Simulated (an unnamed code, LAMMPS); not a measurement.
# A ladder of settings on glassy 29TiO2-71Al2O3 (mol %) (137 atoms), part 2 of 4

One fixed geometry of glassy 29TiO2-71Al2O3 (mol %) (137 atoms) is solved on a ladder of settings. A setting counts as converged where the r.m.s. difference of forces stays under 1 % of the r.m.s. force.

unnamed code; Kohn-Sham DFT, PBE, PAW (set soft_2), plane waves.

The cell: 9 Ti, 44 Al and 84 O. The quench rate of 1000 K/ps is many orders above laboratory rates. The network of bonds at the start is that of the classical potential that made the cell. Only the Γ point is sampled in the main run, in a cell whose shortest periodic width is 11 Å.

So far. Step 3 (Plane-wave single point): The r.m.s. force component of 1.0 eV/Å and the pressure of 11 GPa set the scale for the differences below.

## 4. Spin polarised

Spin is switched on, but no starting moments are typed.

input.yaml

```yaml
crystal:
  lattice:
    - [11.39863, 0.0, 0.0]
    - [0.0, 11.39863, 0.0]
    - [0.0, 0.0, 11.39863]
  atoms:
    [... the 137 atom lines of step 3 ...]
kpoints:
  mp_grid: { grid: [1, 1, 1] }
hamiltonian:
  xc: pbe
scf:
  occupations: { method: fixed }
output:
  forces: true
  stress: true
  populations: intrinsic
  dos:
    method: { smearing: { sigma: 0.1 } }
    de: 0.1
    projected: { site_lists: { Al: [Al], O: [O], Ti: [Ti] } }
  eigenvalues: true
magnetization:
  spin_polarized: true
```

Run with:

```sh
$ dft run input.yaml --threads 8 --pin off --max-ram 15872MiB --backend cpu --events-out ev --progress --plain --runs-dir out
```

Numbers of over 12 decimals in the logs are rounded to 6 here.

The log of the run:

```text
[...]
Crystal: 137 atoms, lattice volume = 1481.010 Å³
Basis set: ecut = 420 eV, 28887 PW (Γ), exchange–correlation on 160×160×160 points (8 copies of the dense FFT grid, shifted against one another)
Bands: 509, of which v1, the nominal top of the filled ones, is band 372 counted from 1 (371 counted from 0)
Symmetry: 1 space group operations
[...]
k-points: 1
[...]
SCF iter   1: F=—  HF=-94054.683718 eV  |F-HF|=—  |Δ(HF+E_count)|=         —  Δρ=5.75e-2 (↑5.75e-2 ↓5.75e-2)  dr2=2.58e2  dr2_m=0.00e0  M=0.000 μB ∫|m|=0.000 μB  β_m=0.30  ethr=3.10e-3  ⟨swp⟩=4.0  Hψ=1782  notcnv=0  defer=128
[...]
spin=Collinear: Resta preconditioning applied to the charge; magnetization (m = ρ↑ − ρ↓) channel mixes plain (no charge-response kernel on spin).
SCF iter   2: F=—  HF=-94001.957661 eV  |F-HF|=—  |Δ(HF+E_count)|=    5.27e1  Δρ=3.06e-2 (↑3.06e-2 ↓3.06e-2)  dr2=7.59e1  dr2_m=0.00e0  M=0.000 μB ∫|m|=0.000 μB  β_m=0.45  ethr=3.10e-3  ⟨swp⟩=2.0  Hψ=959  notcnv=0  defer=131
SCF iter   3: F=—  HF=-93983.568604 eV  |F-HF|=—  |Δ(HF+E_count)|=    1.84e1  Δρ=1.75e-2 (↑1.75e-2 ↓1.75e-2)  dr2=1.79e1  dr2_m=0.00e0  M=0.000 μB ∫|m|=0.000 μB  β_m=0.45  ethr=3.10e-3  ⟨swp⟩=2.0  Hψ=724  notcnv=0  defer=133
[...]
SCF iter  15: F=—  HF=-93981.383741 eV  |F-HF|=—  |Δ(HF+E_count)|=   4.49e-7  Δρ=1.74e-6 (↑1.74e-6 ↓1.74e-6)  dr2=2.06e-7  dr2_m=0.00e0  M=0.000 μB ∫|m|=0.000 μB  β_m=0.62  ethr=1.95e-10  ⟨swp⟩=2.0  Hψ=724  notcnv=0  defer=128
SCF iter  16: F=-93981.383741 eV  HF=-93981.383741 eV  |F-HF|=7.25e-9  |Δ(HF+E_count)|=   7.29e-8  Δρ=1.03e-6 (↑1.03e-6 ↓1.03e-6)  dr2=6.92e-8  dr2_m=0.00e0  M=0.000 μB ∫|m|=0.000 μB  ethr=1.34e-11  ⟨swp⟩=16.0  Hψ=3078  notcnv=0
SCF 1 converged in 16 iterations: F = -93981.383741 eV  dr2 = 6.92e-8
[...]
SCF converged after 16 iterations
Magnetization: 0.0000 μB (372.0000 up, 372.0000 down)
Absolute magnetization: 0.0000 μB (∫|ρ↑−ρ↓|)
[...]
Per-site moments (μB) at R_I (Å): [(0.0, 0.763642), (0.0, 0.699622), (0.0, 0.767301), (0.0, 0.745469), (0.0, 0.756195), (0.0, 0.757628), (0.0, 0.718716), (0.0, 0.742131), [...]
Free energy (F): -93981.383741 eV
[...]
Internal energy: -93981.383741 eV  (E = F + TS)
E sigma→0 (E₀):  -93981.383741 eV
Fermi energy:    6.508107 eV
[...]
Σ components = -93981.383741   (vs F -93981.383741, Δ=0.00e0)
--- Forces (eV/Å), atoms counted from 1 ---
  atom   1  Ti    -0.51753366     0.66220076     0.15012608
  atom   2  Ti    -1.70007201    -2.60864598     0.39308395
  atom   3  Ti    -1.44388411     0.01005761     1.46361631
  atom   4  Ti    -1.50493098    -0.71762397     1.79473293
[...]
atom 137  O      0.87055815    -1.26956708    -0.05206119
  max |Σ_I F_I| component: 1.95e-5 eV/Å
--- Stress (GPa, compression-positive) ---
       12.220484       0.166032       0.529285
        0.166020      11.992834       1.328434
        0.529298       1.328425       9.337366
  P = ⅓ Tr σ = 11.1836 GPa (111.836 kbar)
--- Band table (eV) ---
[...]
--- intrinsic populations: 137 sites ---
  site symbol       q [e]    m [muB]
     0     Ti     10.5292     0.0000
     1     Ti     10.6493     0.0000
     2     Ti     10.5610     0.0000
[...]
136      O      6.9618     0.0000
  spilling = -0.000000 (of n_electrons = 744.000000)
```

Wall time 84 s (8 threads of Intel Xeon Platinum 8488C (Sapphire Rapids), shared host); peak memory 3.6 GiB; 10 min of CPU time.

The program notes that spin was on with no starting moments.

Forces differ from the reference by 0.021 meV/Å r.m.s., 0.002 % of their size. It took 84 s and 16 cycles; the reference's time can't be set against it, since the two runs asked for unlike analyses. The run ended on the unpolarised solution; from a start without moments that doesn't show that none is preferred.

Read from the output:

| Quantity | Value |
| --- | --- |
| free energy | -93981.3837 eV |
| free energy per atom | -685.9955 eV/atom |
| SCF cycles | 16 |
| pressure | 11.18 GPa |
| r.m.s. force component | 1.031 eV/Å |
| longest force | 4.22 eV/Å |
| Fermi energy | 6.508 eV |
| gap (highest filled to lowest empty level) | 1.751 eV |

Length of the force by element and coordination:

```
element  coordination  atoms  mean length of the force (eV/Å)  spread  least  most
     Al           all     44                             1.85   0.796  0.384  4.22
     Al             4     24                             1.90   0.695  0.810  3.60
     Al             5     20                             1.79   0.899  0.384  4.22
      O           all     84                             1.44   0.669  0.124  3.41
      O             2     13                             1.91   0.840  0.552  3.41
      O             3     66                             1.38   0.599  0.124  3.33
      O             4      5                            0.999   0.358  0.632  1.62
     Ti           all      9                             2.08   0.972  0.831  3.75
     Ti             4      1                             3.14       0   3.14  3.14
     Ti             5      4                             2.23    1.11  0.854  3.75
     Ti             6      4                             1.66   0.634  0.831  2.45
```

Intrinsic-atomic-orbital charges by element and coordination:

```
element  coordination  atoms  mean charge (e)  spread   least    most
     Al           all     44             1.33  0.0295    1.27    1.39
     Al             4     24             1.34  0.0291    1.27    1.39
     Al             5     20             1.31  0.0204    1.28    1.34
      O           all     84           -0.849  0.0712  -0.962  -0.651
      O             2     13           -0.810  0.0956  -0.962  -0.651
      O             3     66           -0.857   0.064  -0.941  -0.713
      O             4      5           -0.839  0.0486  -0.889  -0.749
     Ti           all      9             1.44  0.0394    1.35    1.50
     Ti             4      1             1.35       0    1.35    1.35
     Ti             5      4             1.45  0.0157    1.43    1.47
     Ti             6      4             1.45  0.0316    1.42    1.50
```

States in the cell by windows of 1 eV, zero at the Fermi level; the larger projections on atomic orbitals stand beside the total:

```
from (eV)  to (eV)  total up  total down   O p  Ti d  Al p
      -14       -8       0.0         0.0   0.0   0.0   0.0
       -8       -7      10.0        10.0  15.1   0.5   1.1
       -7       -6      22.9        22.9  34.4   1.4   3.7
       -6       -5      31.7        31.7  48.8   2.9   7.0
       -5       -4      41.2        41.2  66.8   4.5   7.0
       -4       -3      46.2        46.2  79.7   4.3   4.9
       -3       -2      47.4        47.4  86.5   2.7   2.7
       -2       -1      36.2        36.2  67.8   1.6   1.4
       -1        0      15.7        15.7  29.5   0.6   0.6
        0        1       0.7         0.7   1.4   0.0   0.0
        1        2       1.6         1.6   0.4   2.5   0.0
        2        3      12.5        12.5   3.6  19.7   0.6
        3        4      13.0        13.0   3.9  18.6   0.9
        4        5      11.3        11.3   3.9  13.0   1.9
```

With fixed occupations the program's Fermi level is the highest filled level; weight inside the gap is the broadening of levels at its edges.

Between -26 and -14 eV lie 168 more states.

The stored curve holds about 672 of the 744 electrons; the rest, give or take the few that broadening carries across the Fermi level, lie in deeper levels below its range.

The levels nearest the highest filled one (over half full), pooled over k-points and spins:

```
level less the highest filled one (eV)  occupation
                                -0.266           1
                                -0.266           1
                                -0.138           1
                                -0.138           1
                                     0           1
                                     0           1
                                  1.75           0
                                  1.75           0
                                  1.97           0
                                  1.97           0
                                  2.08           0
                                  2.08           0
```

## 5. JTH PAW set (1380 eV)

The potentials are swapped, which tests an error that a higher cutoff doesn't remove. Both sets freeze the same number of core electrons. Besides, the cutoff goes from 420 to 1380 eV.

This step: Kohn-Sham DFT, PBE, PAW (jth set), plane waves (unnamed code).

input.yaml, the sections that differ from step 4:

```yaml
hamiltonian:
  xc: pbe
  pseudopotentials: { kind: paw, source: jth }
output:
  forces: true
  stress: true
  populations: true
  dos:
    method: { smearing: { sigma: 0.15 } }
    de: 0.1
    projected: { site_lists: { Al: [Al], O: [O], Ti: [Ti] } }
  eigenvalues: true
# crystal, kpoints, scf: as in step 4
# magnetization: removed
```

The log of the run:

```text
Warning: <dir> the checks of this Ti dataset prove no rule for summing its radial tables, as where they were carried onto another mesh than they were made on, and Gregory's rule is taken, under which a leading mesh point left out moves its sums only by what lay on the interval it spanned. [...]
Warning: <dir> the checks of this Al dataset prove no rule for summing its radial tables, as where they were carried onto another mesh than they were made on, and Gregory's rule is taken, under which a leading mesh point left out moves its sums only by what lay on the interval it spanned. [...]
Warning: <dir> the checks of this O dataset prove no rule for summing its radial tables, as where they were carried onto another mesh than they were made on, and Gregory's rule is taken, under which a leading mesh point left out moves its sums only by what lay on the interval it spanned. [...]
Ti: projections on atomic orbitals take those of the free atom [Ne] 3s2 3p6 3d2 4s2, of charge +0.00 (hamiltonian.pseudopotentials.projection_atoms); the dataset's partial waves leave at most 1.9e-4 of an orbital's norm unspanned inside its sphere
[...]
Crystal: 137 atoms, lattice volume = 1481.010 Å³
Basis set: ecut = 1380 eV, 172389 PW (Γ), exchange–correlation on 288×288×288 points (8 copies of the dense FFT grid, shifted against one another)
Bands: 509, of which v1, the nominal top of the filled ones, is band 372 counted from 1 (371 counted from 0)
Symmetry: 1 space group operations
[...]
k-points: 1
[...]
SCF iter   1: F=—  HF=-94041.846748 eV  |F-HF|=—  |Δ(HF+E_count)|=         —  Δρ=1.25e-1  dr2=2.41e2  ethr=3.10e-3  ⟨swp⟩=7.0  Hψ=2610  notcnv=0  defer=129
[...]
SCF iter  16: F=—  HF=-93975.803919 eV  |F-HF|=—  |Δ(HF+E_count)|=   7.68e-8  Δρ=3.23e-6  dr2=1.79e-7  ethr=1.34e-11  ⟨swp⟩=19.0  Hψ=3693  notcnv=0
SCF iter  17: F=-93975.803919 eV  HF=-93975.803919 eV  |F-HF|=1.29e-8  |Δ(HF+E_count)|=   2.68e-9  Δρ=1.01e-6  dr2=1.27e-8  ethr=1.34e-11  ⟨swp⟩=2.0  Hψ=1630  notcnv=0
SCF 1 converged in 17 iterations: F = -93975.803919 eV  dr2 = 1.27e-8
[...]
SCF converged after 17 iterations
Free energy (F): -93975.803919 eV
[...]
Internal energy: -93975.803919 eV  (E = F + TS)
E sigma→0 (E₀):  -93975.803919 eV
Fermi energy:    6.529099 eV
[...]
Σ components = -93975.803919   (vs F -93975.803919, Δ=0.00e0)
--- Forces (eV/Å), atoms counted from 1 ---
  atom   1  Ti    -0.52559652     0.66142900     0.16584972
  atom   2  Ti    -1.70803787    -2.63961591     0.43143606
  atom   3  Ti    -1.46408344     0.01693270     1.43050852
  atom   4  Ti    -1.49525113    -0.75795753     1.78376250
[...]
atom 137  O      0.94484354    -1.30060791    -0.05578891
  max |Σ_I F_I| component: 4.95e-5 eV/Å
--- Stress (GPa, compression-positive) ---
       12.995752       0.165383       0.547201
        0.165383      12.761878       1.298548
        0.547201       1.298548      10.045042
  P = ⅓ Tr σ = 11.9342 GPa (119.342 kbar)
--- Band table (eV) ---
[...]
--- Löwdin populations: 137 sites ---
  site symbol       q [e]
     0     Ti     10.5218
     1     Ti     10.6491
     2     Ti     10.5496
[...]
136      O      6.8750
  spilling = 0.006943 (of n_electrons = 744.000000)
```

Wall time 89 s (8 threads); peak memory 13 GiB.

Notices of the run: radial quadrature taken.

Keys that differ from the reference: hamiltonian.pseudopotentials.kind = "paw" and hamiltonian.pseudopotentials.source = "jth".

Forces differ from the reference by 45 meV/Å r.m.s., 4.3 % of their size; the pressure by +0.75 GPa and the gap by -0.0083 eV. It took 89 s and 17 cycles; the reference's time can't be set against it, since the two runs asked for unlike analyses.

## 6. K-mesh 2×2×2

Large cells are often run on few k-points; this run checks whether the reference had enough.

This step: Kohn-Sham DFT, PBE, PAW (set soft_2), plane waves (unnamed code).

Changes to input.yaml since step 5:

```diff
@@ -8,6 +8,5 @@
 kpoints:
-  mp_grid: { grid: [1, 1, 1] }
+  mp_grid: { grid: [2, 2, 2] }
 hamiltonian:
   xc: pbe
-  pseudopotentials: { kind: paw, source: jth }
 scf:
```

The log of the run:

```text
[...]
Crystal: 137 atoms, lattice volume = 1481.010 Å³
Basis set: ecut = 420 eV, 28887 PW (Γ), exchange–correlation on 160×160×160 points (8 copies of the dense FFT grid, shifted against one another)
Bands: 509, of which v1, the nominal top of the filled ones, is band 372 counted from 1 (371 counted from 0)
Symmetry: 1 space group operations
[...]
k-points: 8
[...]
SCF iter   1: F=—  HF=-93981.544539 eV  |F-HF|=—  |Δ(HF+E_count)|=         —  Δρ=3.90e-3  dr2=3.05e-1  ethr=1.77e-3  ⟨swp⟩=5.0  Hψ=14335  notcnv=0  defer=1071
[...]
SCF iter  10: F=—  HF=-93981.497606 eV  |F-HF|=—  |Δ(HF+E_count)|=   9.70e-7  Δρ=6.65e-6  dr2=7.71e-7  ethr=2.98e-10  ⟨swp⟩=2.0  Hψ=5950  notcnv=0  defer=1030
SCF iter  11: F=-93981.497607 eV  HF=-93981.497607 eV  |F-HF|=4.50e-8  |Δ(HF+E_count)|=   1.52e-7  Δρ=2.42e-6  dr2=9.10e-8  ethr=1.34e-11  ⟨swp⟩=15.4  Hψ=25999  notcnv=0
SCF 1 converged in 11 iterations: F = -93981.497607 eV  dr2 = 9.10e-8
[...]
SCF converged after 11 iterations
Free energy (F): -93981.497607 eV
[...]
Internal energy: -93981.497607 eV  (E = F + TS)
E sigma→0 (E₀):  -93981.497607 eV
Fermi energy:    6.507737 eV
[...]
Σ components = -93981.497607   (vs F -93981.497607, Δ=0.00e0)
--- Forces (eV/Å), atoms counted from 1 ---
  atom   1  Ti    -0.51776507     0.65585082     0.16103833
  atom   2  Ti    -1.70202349    -2.59764108     0.38873387
  atom   3  Ti    -1.43959174     0.00996605     1.45493462
  atom   4  Ti    -1.49033908    -0.74117665     1.78781772
[...]
atom 137  O      0.87274968    -1.26845935    -0.05289838
  max |Σ_I F_I| component: 5.21e-5 eV/Å
--- Stress (GPa, compression-positive) ---
       12.241791       0.170377       0.531625
        0.170365      12.003575       1.323453
        0.531638       1.323444       9.339362
  P = ⅓ Tr σ = 11.1949 GPa (111.949 kbar)
--- Band table (eV; the first three rows and the last of 8) ---
[...]
--- Löwdin populations: 137 sites ---
  site symbol       q [e]
     0     Ti     10.5152
     1     Ti     10.6352
     2     Ti     10.5474
[...]
136      O      6.8876
  spilling = 0.007109 (of n_electrons = 744.000000)
```

Wall time 2.5 min (8 threads); peak memory 12 GiB.

The program notes that it cut back its work space to fit the memory limit.

Forces differ from the reference by 4.2 meV/Å r.m.s., 0.40 % of their size, within a tolerance of 1 %; the energy by -0.83 meV/atom. It took 2.5 min and 11 cycles; the reference's time can't be set against it, since the two runs asked for unlike analyses.

## 7. Cutoff 600 eV

The basis is enlarged, to see how much basis error the reference still holds. It goes from 420 to 600 eV.

Changes to input.yaml since step 6:

```diff
@@ -8,3 +8,3 @@
 kpoints:
-  mp_grid: { grid: [2, 2, 2] }
+  mp_grid: { grid: [1, 1, 1] }
 hamiltonian:
@@ -22 +22,3 @@
   eigenvalues: true
+basis:
+  ecutwfc: "600 eV"
```

The log of the run:

```text
[...]
Crystal: 137 atoms, lattice volume = 1481.010 Å³
Basis set: ecut = 600 eV, 49509 PW (Γ), exchange–correlation on 192×192×192 points (8 copies of the dense FFT grid, shifted against one another)
Bands: 509, of which v1, the nominal top of the filled ones, is band 372 counted from 1 (371 counted from 0)
Symmetry: 1 space group operations
[...]
k-points: 1
[...]
SCF iter   1: F=—  HF=-93981.958956 eV  |F-HF|=—  |Δ(HF+E_count)|=         —  Δρ=4.02e-3  dr2=3.10e-1  ethr=1.77e-3  ⟨swp⟩=5.0  Hψ=1804  notcnv=0  defer=134
[...]
SCF iter  10: F=—  HF=-93981.907161 eV  |F-HF|=—  |Δ(HF+E_count)|=   8.86e-7  Δρ=6.57e-6  dr2=7.71e-7  ethr=3.25e-10  ⟨swp⟩=2.0  Hψ=730  notcnv=0  defer=131
SCF iter  11: F=-93981.907161 eV  HF=-93981.907161 eV  |F-HF|=4.66e-8  |Δ(HF+E_count)|=   1.89e-7  Δρ=2.39e-6  dr2=9.28e-8  ethr=1.34e-11  ⟨swp⟩=16.0  Hψ=3206  notcnv=0
SCF 1 converged in 11 iterations: F = -93981.907161 eV  dr2 = 9.28e-8
[...]
SCF converged after 11 iterations
Free energy (F): -93981.907161 eV
[...]
Internal energy: -93981.907161 eV  (E = F + TS)
E sigma→0 (E₀):  -93981.907161 eV
Fermi energy:    6.508015 eV
[...]
Σ components = -93981.907161   (vs F -93981.907161, Δ=0.00e0)
--- Forces (eV/Å), atoms counted from 1 ---
  atom   1  Ti    -0.51752484     0.66147313     0.14955172
  atom   2  Ti    -1.69804484    -2.60635792     0.38934919
  atom   3  Ti    -1.44306416     0.00975406     1.46365539
  atom   4  Ti    -1.50512892    -0.71649726     1.79450540
[...]
atom 137  O      0.87089657    -1.27001086    -0.05131641
  max |Σ_I F_I| component: 5.74e-5 eV/Å
--- Stress (GPa, compression-positive) ---
       12.226438       0.165966       0.528871
        0.165954      11.997058       1.327266
        0.528885       1.327257       9.338615
  P = ⅓ Tr σ = 11.1874 GPa (111.874 kbar)
--- Band table (eV) ---
[...]
--- Löwdin populations: 137 sites ---
  site symbol       q [e]
     0     Ti     10.5157
     1     Ti     10.6355
     2     Ti     10.5487
[...]
136      O      6.8869
  spilling = 0.007153 (of n_electrons = 744.000000)
```

The job ended after 25 s (8 threads; peak memory 3.7 GiB).

Forces differ from the reference by 0.94 meV/Å r.m.s., 0.091 % of their size, well within a tolerance of 1 %; the energy by -3.8 meV/atom. It took 25 s and 11 cycles; the reference's time can't be set against it, since the two runs asked for unlike analyses.

(Part 2 of 4 ends here.)

[Logs are printed without paths, hosts, clocks, repeated set-up lines and the standing remarks that a program may print on its own settings, such as how far it seeks lower states.]

[Hosts, paths, dates, database ids (printed as entryN), source tags and the programs' standing remarks are cut or masked in the printed files.]
